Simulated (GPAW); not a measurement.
**Geometry or basis: what sets the conductance of a C5 chain between two Al chains**

How well does a C5 chain between two Al chains conduct once its atoms have relaxed, and how much do cheaper levels lose?

Calculated with GPAW 26.7.0; GPAW LCAO, PAW setups; relaxation of the junction within the symmetry of its start, lead ends held, in the first sound run; inputs show where later runs differ.

## (1) Starting point

The cell holds 19 atoms: 14 Al and 5 C. Its edges and angles: a = 9.000 Å, b = 9.000 Å, c = 39.851 Å, α = 90.0°, β = 90.0°, γ = 90.0°. Regions: left lead, 7 atoms (7 Al); channel, 5 atoms (5 C); right lead, 7 atoms (7 Al). Vacuum lies along a and b. The structure is stacked along c, and the current runs across the ab planes.

## (2) Relaxation

Transmission follows bond lengths closely, so the atoms between the held lead ends are relaxed first, within whatever symmetry the start has.

Contents of run.py:

```python
import json
from ase import Atoms
from ase.constraints import FixAtoms
from ase.optimize import BFGS
from gpaw import GPAW, FermiDirac

device = Atoms(
    ['Al', 'Al', 'Al', 'Al', 'Al', 'Al', 'Al', 'C', 'C', 'C', 'C', 'C', 'Al', 'Al', 'Al', 'Al', 'Al', 'Al', 'Al'],
    positions=[
        [4.50000, 4.50000, 1.20000],
        [4.50000, 4.50000, 3.60000],
        [4.50000, 4.50000, 6.00000],
        [4.50000, 4.50000, 8.40000],
        [4.50000, 4.50000, 10.80000],
        [4.50000, 4.50000, 13.20000],
        [4.50000, 4.50000, 15.60000],
        [4.50000, 4.50000, 17.35540],
        [4.50000, 4.50000, 18.58540],
        [4.50000, 4.50000, 19.92540],
        [4.50000, 4.50000, 21.15540],
        [4.50000, 4.50000, 22.49540],
        [4.50000, 4.50000, 24.25080],
        [4.50000, 4.50000, 26.65080],
        [4.50000, 4.50000, 29.05080],
        [4.50000, 4.50000, 31.45080],
        [4.50000, 4.50000, 33.85080],
        [4.50000, 4.50000, 36.25080],
        [4.50000, 4.50000, 38.65080]],
    cell=[[9.0, 0.0, 0.0], [0.0, 9.0, 0.0], [0.0, 0.0, 39.8508]],
    pbc=True)

device.set_constraint(FixAtoms([0, 1, 2, 3, 4, 5, 13, 14, 15, 16, 17, 18]))
device.calc = GPAW(mode='lcao', basis='dzp', xc='PBE', h=0.18,
                   kpts={'size': (1, 1, 2), 'gamma': True},
                   symmetry={'tolerance': 1e-3, 'extra_ids': [1, 1, 1, 1, 1, 1, 0, 0, 0, 0, 0, 0, 0, 1, 1, 1, 1, 1, 1]},
                   occupations=FermiDirac(0.1), maxiter=250,
                   mixer=dict(beta=0.1, nmaxold=8, weight=100.0),
                   convergence=dict(density=0.0001), txt='relax.txt')
path = []
opt = BFGS(device, maxstep=0.15)
opt.attach(lambda: path.append((device.get_potential_energy(), device.positions.tolist(), device.get_forces().tolist())))
relaxed = bool(opt.run(fmax=0.05, steps=50))
json.dump(dict(relaxed=relaxed, path=path, positions=device.positions.tolist(), moments=device.get_magnetic_moments().tolist(),
               forces=device.get_forces(apply_constraint=False).tolist()), open('result.json', 'w'))
```

On the command line:

```
OMP_NUM_THREADS=1 OPENBLAS_NUM_THREADS=1 python run.py
```

The program printed:

```text
Step          Energy          fmax
BFGS:    0      -63.220606        6.608415
BFGS:    1      -62.630375       12.865947
BFGS:    2      -63.562569        0.840066
BFGS:    3      -63.568828        1.001844
BFGS:    4      -63.575676        0.423310
BFGS:    5      -63.576856        0.241787
BFGS:    6      -63.577504        0.067513
BFGS:    7      -63.577726        0.031698
```

It took 9.4 min on 1 thread of AMD EPYC 9R14 (Zen 4), shared host; peak memory 1.7 GiB.

Relaxation path:

```tsv
step	energy less that of the first step (eV)	largest force (eV/Å)
1	0.0000	6.6084
2	0.5936	12.8659
3	-0.3422	0.8401
4	-0.3485	1.0018
5	-0.3547	0.4233
6	-0.3559	0.2418
7	-0.3566	0.0675
8	-0.3568	0.0317
```

The atoms that moved most (Å):

```tsv
atom	dx	dy	dz	length
C11	0.000	0.000	0.050	0.050
Al7	0.000	0.000	-0.048	0.048
C8	0.000	0.000	-0.027	0.027
C9	0.000	0.000	0.027	0.027
Al13	0.000	0.000	0.024	0.024
C10	0.000	0.000	-0.018	0.018
```

The relaxation lowered the energy of the cell by 0.357 eV (energies extrapolated to zero smearing; the optimiser's log prints free energies). The largest force left on a free atom is 0.032 eV/Å.

## (3) GPAW, dzp

Localised orbitals split the wire into layers that couple to their neighbours alone, which is what the Green's function method needs; double zeta with polarisation is the usual level for numbers.

This step: GPAW LCAO, PAW setups; Landauer transmission from Green's functions with principal layers (ASE), zero bias (GPAW 26.7.0).

Contents of run.py:

```python
import json
import numpy as np
from ase import Atoms
from ase.transport.calculators import TransportCalculator
from gpaw import GPAW, FermiDirac
from gpaw.lcao.tools import get_lcao_hamiltonian
from scipy.linalg import eigh

# The junction with lead layers at both ends, along the third cell vector
device = Atoms(
    ['Al', 'Al', 'Al', 'Al', 'Al', 'Al', 'Al', 'C', 'C', 'C', 'C', 'C', 'Al', 'Al', 'Al', 'Al', 'Al', 'Al', 'Al'],
    positions=[
        [4.50000, 4.50000, 1.20000],
        [4.50000, 4.50000, 3.60000],
        [4.50000, 4.50000, 6.00000],
        [4.50000, 4.50000, 8.40000],
        [4.50000, 4.50000, 10.80000],
        [4.50000, 4.50000, 13.20000],
        [4.50000, 4.50000, 15.55189],
        [4.50000, 4.50000, 17.32846],
        [4.50000, 4.50000, 18.61205],
        [4.50000, 4.50000, 19.90790],
        [4.50000, 4.50000, 21.20564],
        [4.50000, 4.50000, 22.49139],
        [4.50000, 4.50000, 24.27491],
        [4.50000, 4.50000, 26.65080],
        [4.50000, 4.50000, 29.05080],
        [4.50000, 4.50000, 31.45080],
        [4.50000, 4.50000, 33.85080],
        [4.50000, 4.50000, 36.25080],
        [4.50000, 4.50000, 38.65080]],
    cell=[[9.0, 0.0, 0.0], [0.0, 9.0, 0.0], [0.0, 0.0, 39.8508]],
    pbc=True)

# One principal layer of the lead: the first 4 atoms of the device
lead = Atoms(
    ['Al', 'Al', 'Al', 'Al'],
    positions=[
        [4.50000, 4.50000, 1.20000],
        [4.50000, 4.50000, 3.60000],
        [4.50000, 4.50000, 6.00000],
        [4.50000, 4.50000, 8.40000]],
    cell=[[9.0, 0.0, 0.0], [0.0, 9.0, 0.0], [0.0, 0.0, 9.6]],
    pbc=True)

settings = dict(mode='lcao', basis='dzp', xc='PBE', h=0.2,
                occupations=FermiDirac(0.1), maxiter=250,
                mixer=dict(beta=0.1, nmaxold=8, weight=100.0),
                convergence=dict(density=0.0001))
energies = np.arange(-2, 2 + 1e-9, 0.025)
eta = 0.0001
n1, n2 = 1, 1
# k and -k transmit alike, so half of the mesh across the current serves
mesh = [(i, j) for i in range(n1) for j in range(n2) if (i, j) <= (-i % n1, -j % n2)]
weights = np.array([1 if (i, j) == (-i % n1, -j % n2) else 2 for i, j in mesh]) / (n1 * n2)


def ground_state(atoms, size, txt):
    atoms.calc = GPAW(kpts={'size': size, 'gamma': True}, symmetry={'tolerance': 1e-3}, txt=txt, **settings)
    atoms.get_potential_energy()
    return atoms.calc.get_fermi_level()


def blocks(atoms, fermi, points, nz, cells):
    """H - E_F S and S between cell 0 and the cells above it, at each point across the current."""
    kz = np.arange(nz) / nz
    calc = atoms.calc.fixed_density(kpts=[(*k, z) for k in points for z in kz], symmetry='off', txt=None)
    H, S = get_lcao_hamiltonian(calc)
    H = (H - fermi * S).reshape(len(H), len(points), nz, *S.shape[1:])
    S = S.reshape(H.shape[1:])
    phases = [np.exp(-2j * np.pi * kz * R) / nz for R in cells]
    return [(np.einsum('skzij,z->ksij', H, p), np.einsum('kzij,z->kij', S, p)) for p in phases]


def pair(a, b):
    return np.block([[a, b], [b.T.conj(), a]])


def count_channels(h, s, cells, nk=240):
    """Half the number of times that the lead's bands cross each energy, unfolded to its shortest repeat."""
    b = len(h) // cells
    bands = []
    for k in (np.arange(nk + 1) + 0.5) / nk:
        hk, sk = h[:b, :b].copy(), s[:b, :b].copy()
        for R in range(1, cells):
            phase, block = np.exp(2j * np.pi * k * R), slice(R * b, (R + 1) * b)
            hk += h[:b, block] * phase + (h[:b, block] * phase).T.conj()
            sk += s[:b, block] * phase + (s[:b, block] * phase).T.conj()
        w, u = eigh(sk)
        x = u[:, w > 1e-5] / w[w > 1e-5]**0.5  # drop near-dependent combinations
        bands.append(np.r_[eigh(x.T.conj() @ hk @ x, eigvals_only=True), [1e9] * (w <= 1e-5).sum()])
    below = np.array(bands)[:, :, None] < energies
    return (below[1:] != below[:-1]).sum((0, 1)) / 2


fermi_lead = ground_state(lead, (1, 1, 12), 'lead.txt')
fermi_device = ground_state(device, (1, 1, 2), 'device.txt')
T, channels, eigen, tail, misfit, shifts = [], [], [], 0.0, 0.0, []
for first in range(0, len(mesh), 307):
    points = [(i / n1, j / n2) for i, j in mesh[first:first + 307]]
    (H0k, S0k), (H1k, S1k), (H2k, _) = blocks(lead, fermi_lead, points, 5, range(3))
    [(Hk, Sk)] = blocks(device, fermi_device, points, 2, [0])
    tail = max(tail, abs(H2k).max())
    for H0, S0, H1, S1, H, S in zip(H0k, S0k, H1k, S1k, Hk, Sk):
        n = len(S0)
        # Shift the lead onto the potential of the device's first layer
        shift = ((H[:, 0, 0] - H0[:, 0, 0]) / S0[0, 0]).real.mean()
        shifts.append(shift)
        misfit = max(misfit, abs(H[:, :n, :n] - H0 - shift * S0).max())
        Tk, Ck, Ek = [], [], []
        for s in range(len(H)):
            t = s % len(H0)  # a lead without moments serves both spins
            h1, s1 = pair(H0[t] + shift * S0, H1[t] + shift * S1), pair(S0, S1)
            leads = dict(h1=h1, s1=s1, energies=energies, eta=eta, eta1=eta, eta2=eta)
            calc = TransportCalculator(h=H[s], s=S, eigenchannels=3, **leads)
            Tk.append(calc.get_transmission())
            Ek.append(np.sort(calc.eigenchannels_ne, axis=0)[::-1])
            Ck.append(count_channels(h1, s1, 8))
        T.append(Tk)
        channels.append(Ck)
        eigen.append(Ek)
T, channels = np.array(T), np.array(channels)
mean, open_channels = np.einsum('kse,k->se', T, weights), np.einsum('kse,k->se', channels, weights)

print(f'basis functions: device {len(S)}, principal layer {n}')
print(f'Fermi level: lead {fermi_lead:.4f} eV, device {fermi_device:.4f} eV; lead shifted by {np.mean(shifts):.4f} eV')
print(f'largest coupling past the next layer {tail:.2e} eV, largest misfit of the first layer {misfit:.3f} eV')
print('  E-E_F (eV)   ' + 'T (one spin)  channels')
for e, t, c in zip(energies, mean.T, open_channels.T):
    print(f'{e:10.3f}  ', *[f'{x:11.4e}' for x in t], *[f'{x:9.4f}' for x in c])

kT = 8.617333e-5 * 300
fine = np.linspace(energies[0], energies[-1], 4001)
both = np.exp(np.interp(fine, energies, np.log(np.maximum(mean.sum(0) * 2 / len(mean), 1e-30))))
fermi = lambda mu: 1 / (1 + np.exp(np.clip((fine - mu) / kT, -200, 200)))
slope = fermi(0) * (1 - fermi(0)) / kT
G = np.trapezoid(both * slope, fine) / 2
seebeck = -np.trapezoid(both * slope * fine, fine) / (2 * G * 300) * 1e6
print(f'conductance at 300 K: {G:.5g} G0 a cell; thermopower {seebeck:.4g} uV/K')
bias = [0.1, 0.2, 0.5, 1.0, 1.5, 2.0]
current = [38.74 * np.trapezoid(both * (fermi(V / 2) - fermi(-V / 2)), fine) for V in bias]
for V, I in zip(bias, current):
    print(f'current from the zero-bias T(E) at {V} V: {I:.5g} uA')
zero = abs(energies).argmin()
json.dump(dict(energies=energies.tolist(), T=mean.tolist(), channels=open_channels.tolist(), G=G, seebeck=seebeck,
               bias=bias, current=current, tail=tail, misfit=misfit, shift=np.mean(shifts), n_device=len(S), n_lead=n,
               fermi=[fermi_lead, fermi_device], energy=device.get_potential_energy(),
               moments=device.get_magnetic_moments().tolist(), mesh=mesh, weights=weights.tolist(),
               T_k=T[:, :, zero].tolist(), eigen=np.array(eigen[0]).tolist()), open('result.json', 'w'))
```

The program printed:

```text
basis functions: device 247, principal layer 52
Fermi level: lead -3.1259 eV, device -3.2616 eV; lead shifted by -0.0349 eV
largest coupling past the next layer 1.69e-15 eV, largest misfit of the first layer 0.208 eV
  E-E_F (eV)   T (one spin)  channels
    -2.000    4.0669e-05    1.0000
    -1.975    3.8556e-05    1.0000
    -1.950    3.6536e-05    1.0000
    -1.925    3.4607e-05    1.0000
    -1.900    3.2769e-05    1.0000
    -1.875    3.1021e-05    1.0000
    -1.850    2.9360e-05    1.0000
    -1.825    2.7785e-05    1.0000
    -1.800    2.6293e-05    1.0000
    -1.775    2.4881e-05    1.0000
    -1.750    2.3546e-05    1.0000
    -1.725    2.2285e-05    1.0000
    -1.700    2.1094e-05    1.0000
    -1.675    1.9969e-05    1.0000
    -1.650    1.8907e-05    1.0000
    -1.625    1.7903e-05    1.0000
[...]
1.825    1.0965e+00    3.0000
     1.850    1.1143e+00    3.0000
     1.875    1.1323e+00    3.0000
     1.900    1.1504e+00    3.0000
     1.925    1.1687e+00    3.0000
     1.950    1.1872e+00    3.0000
     1.975    1.2058e+00    3.0000
     2.000    1.2245e+00    3.0000
conductance at 300 K: 0.78522 G0 a cell; thermopower -0.5675 uV/K
current from the zero-bias T(E) at 0.1 V: 6.0494 uA
current from the zero-bias T(E) at 0.2 V: 11.869 uA
current from the zero-bias T(E) at 0.5 V: 25.816 uA
current from the zero-bias T(E) at 1.0 V: 42.281 uA
current from the zero-bias T(E) at 1.5 V: 56.825 uA
current from the zero-bias T(E) at 2.0 V: 71.385 uA
```

The job ended after 62 s (1 thread; peak memory 1.3 GiB).

This step gave:

| Property | Result |
| --- | --- |
| conductance | 0.7852 G₀ |
| largest coupling past the next principal layer | 1.69e-15 eV |
| largest misfit of the first principal layer | 0.2076 eV |
| shift that aligns the lead | -0.03488 eV |
| basis functions of the junction | 247 |
| basis functions of a principal layer | 52 |
| transmission at the Fermi level (one spin) | 0.7952 |
| open channels of the lead at the Fermi level (one spin) | 2 |

One spin. Table of transmission, zone mean by energy, zero at the Fermi level:

```tsv
energy (eV)	transmission, zone mean
-2.000	4.1e-5
-1.900	3.3e-5
-1.800	2.6e-5
-1.700	2.1e-5
-1.600	1.7e-5
-1.500	1.4e-5
-1.400	1.0e-5
-1.300	2.1e-12
-1.200	0
-1.100	0
-1.000	0
-0.900	0
-0.800	0
-0.700	0
-0.600	0
-0.500	4.2e-11
-0.400	0.00643
-0.300	0.0500
-0.200	0.291
-0.100	0.727
0.000	0.795
0.100	0.762
0.200	0.792
0.300	0.829
0.400	0.821
0.500	0.783
0.600	0.749
0.700	0.735
0.800	0.740
0.900	0.754
1.000	0.769
1.100	0.783
1.200	0.798
1.300	0.820
1.400	0.851
1.500	0.894
1.600	0.948
1.700	1.01
1.800	1.08
1.900	1.15
2.000	1.22
```

Crossings of the lead's bands, unfolded to its shortest repeat. Open channels, zone mean against energy, zero at the Fermi level:

```tsv
energy (eV)	open channels, zone mean
-2.000	1
-1.900	1
-1.800	1
-1.700	1
-1.600	1
-1.500	1
-1.400	1
-1.300	0
-1.200	0
-1.100	0
-1.000	0
-0.900	0
-0.800	0
-0.700	0
-0.600	0
-0.500	0
-0.400	2
-0.300	2
-0.200	2
-0.100	2
0.000	2
0.100	2
0.200	2
0.300	2
0.400	2
0.500	2
0.600	2
0.700	2
0.800	2
0.900	3
1.000	3
1.100	3
1.200	3
1.300	3
1.400	3
1.500	3
1.600	3
1.700	3
1.800	3
1.900	3
2.000	3
```

Not self-consistent under bias; the bias window is split evenly. The current through one cell, from the zero-bias transmission by bias:

```tsv
bias (V)	current through one cell, from the zero-bias transmission (μA)
0.100	6.05
0.200	11.9
0.500	25.8
1.000	42.3
1.500	56.8
2.000	71.4
```

Table of transmission of the three most open eigenchannels by energy, zero at the Fermi level:

```tsv
energy (eV)	channel 1	channel 2	channel 3
-0.500	2.1e-11	2.1e-11	0
-0.400	0.00322	0.00322	0
-0.300	0.0250	0.0250	0
-0.200	0.145	0.145	0
-0.100	0.363	0.363	0
0.000	0.398	0.398	0
0.100	0.381	0.381	0
0.200	0.396	0.396	0
0.300	0.414	0.414	0
0.400	0.410	0.410	0
0.500	0.391	0.391	0
0.600	0.374	0.374	0
0.700	0.368	0.368	0
0.800	0.370	0.370	0
0.900	0.377	0.377	2.7e-5
1.000	0.385	0.385	4.2e-5
1.100	0.391	0.391	5.4e-5
1.200	0.399	0.399	6.9e-5
1.300	0.410	0.410	8.6e-5
1.400	0.426	0.426	1.0e-4
1.500	0.447	0.447	1.2e-4
1.600	0.474	0.474	1.4e-4
1.700	0.505	0.505	1.5e-4
1.800	0.539	0.539	1.6e-4
1.900	0.575	0.575	1.7e-4
2.000	0.612	0.612	1.7e-4
```

Couplings past the next layer reach 1.7e-15 eV, small enough to drop; the matrix elements of the cell's first layer differ from the bulk lead's by up to 0.21 eV. That layer keeps its own values in the calculation, and only beyond it is the lead taken as perfect. The Fermi levels of lead and junction count from different zeros of potential, one for each periodic cell; with both set to zero, the small remaining shift is what aligns them. By hand: G = 0.7852 × 77.48 μS = 60.8 μS, a resistance of 16.4 kΩ; at 0.1 V a linear junction would pass 6.08 μA, and the integral over the bias window gives 6.05 μA.

(Continued in part 2 of 2.)

[Logs are printed without paths, hosts, clocks, repeated set-up lines and the standing remarks that a program may print on its own settings, such as how far it seeks lower states.]

[Hosts, paths, dates, database ids (printed as entryN), source tags and the programs' standing remarks are cut or masked in the printed files.]
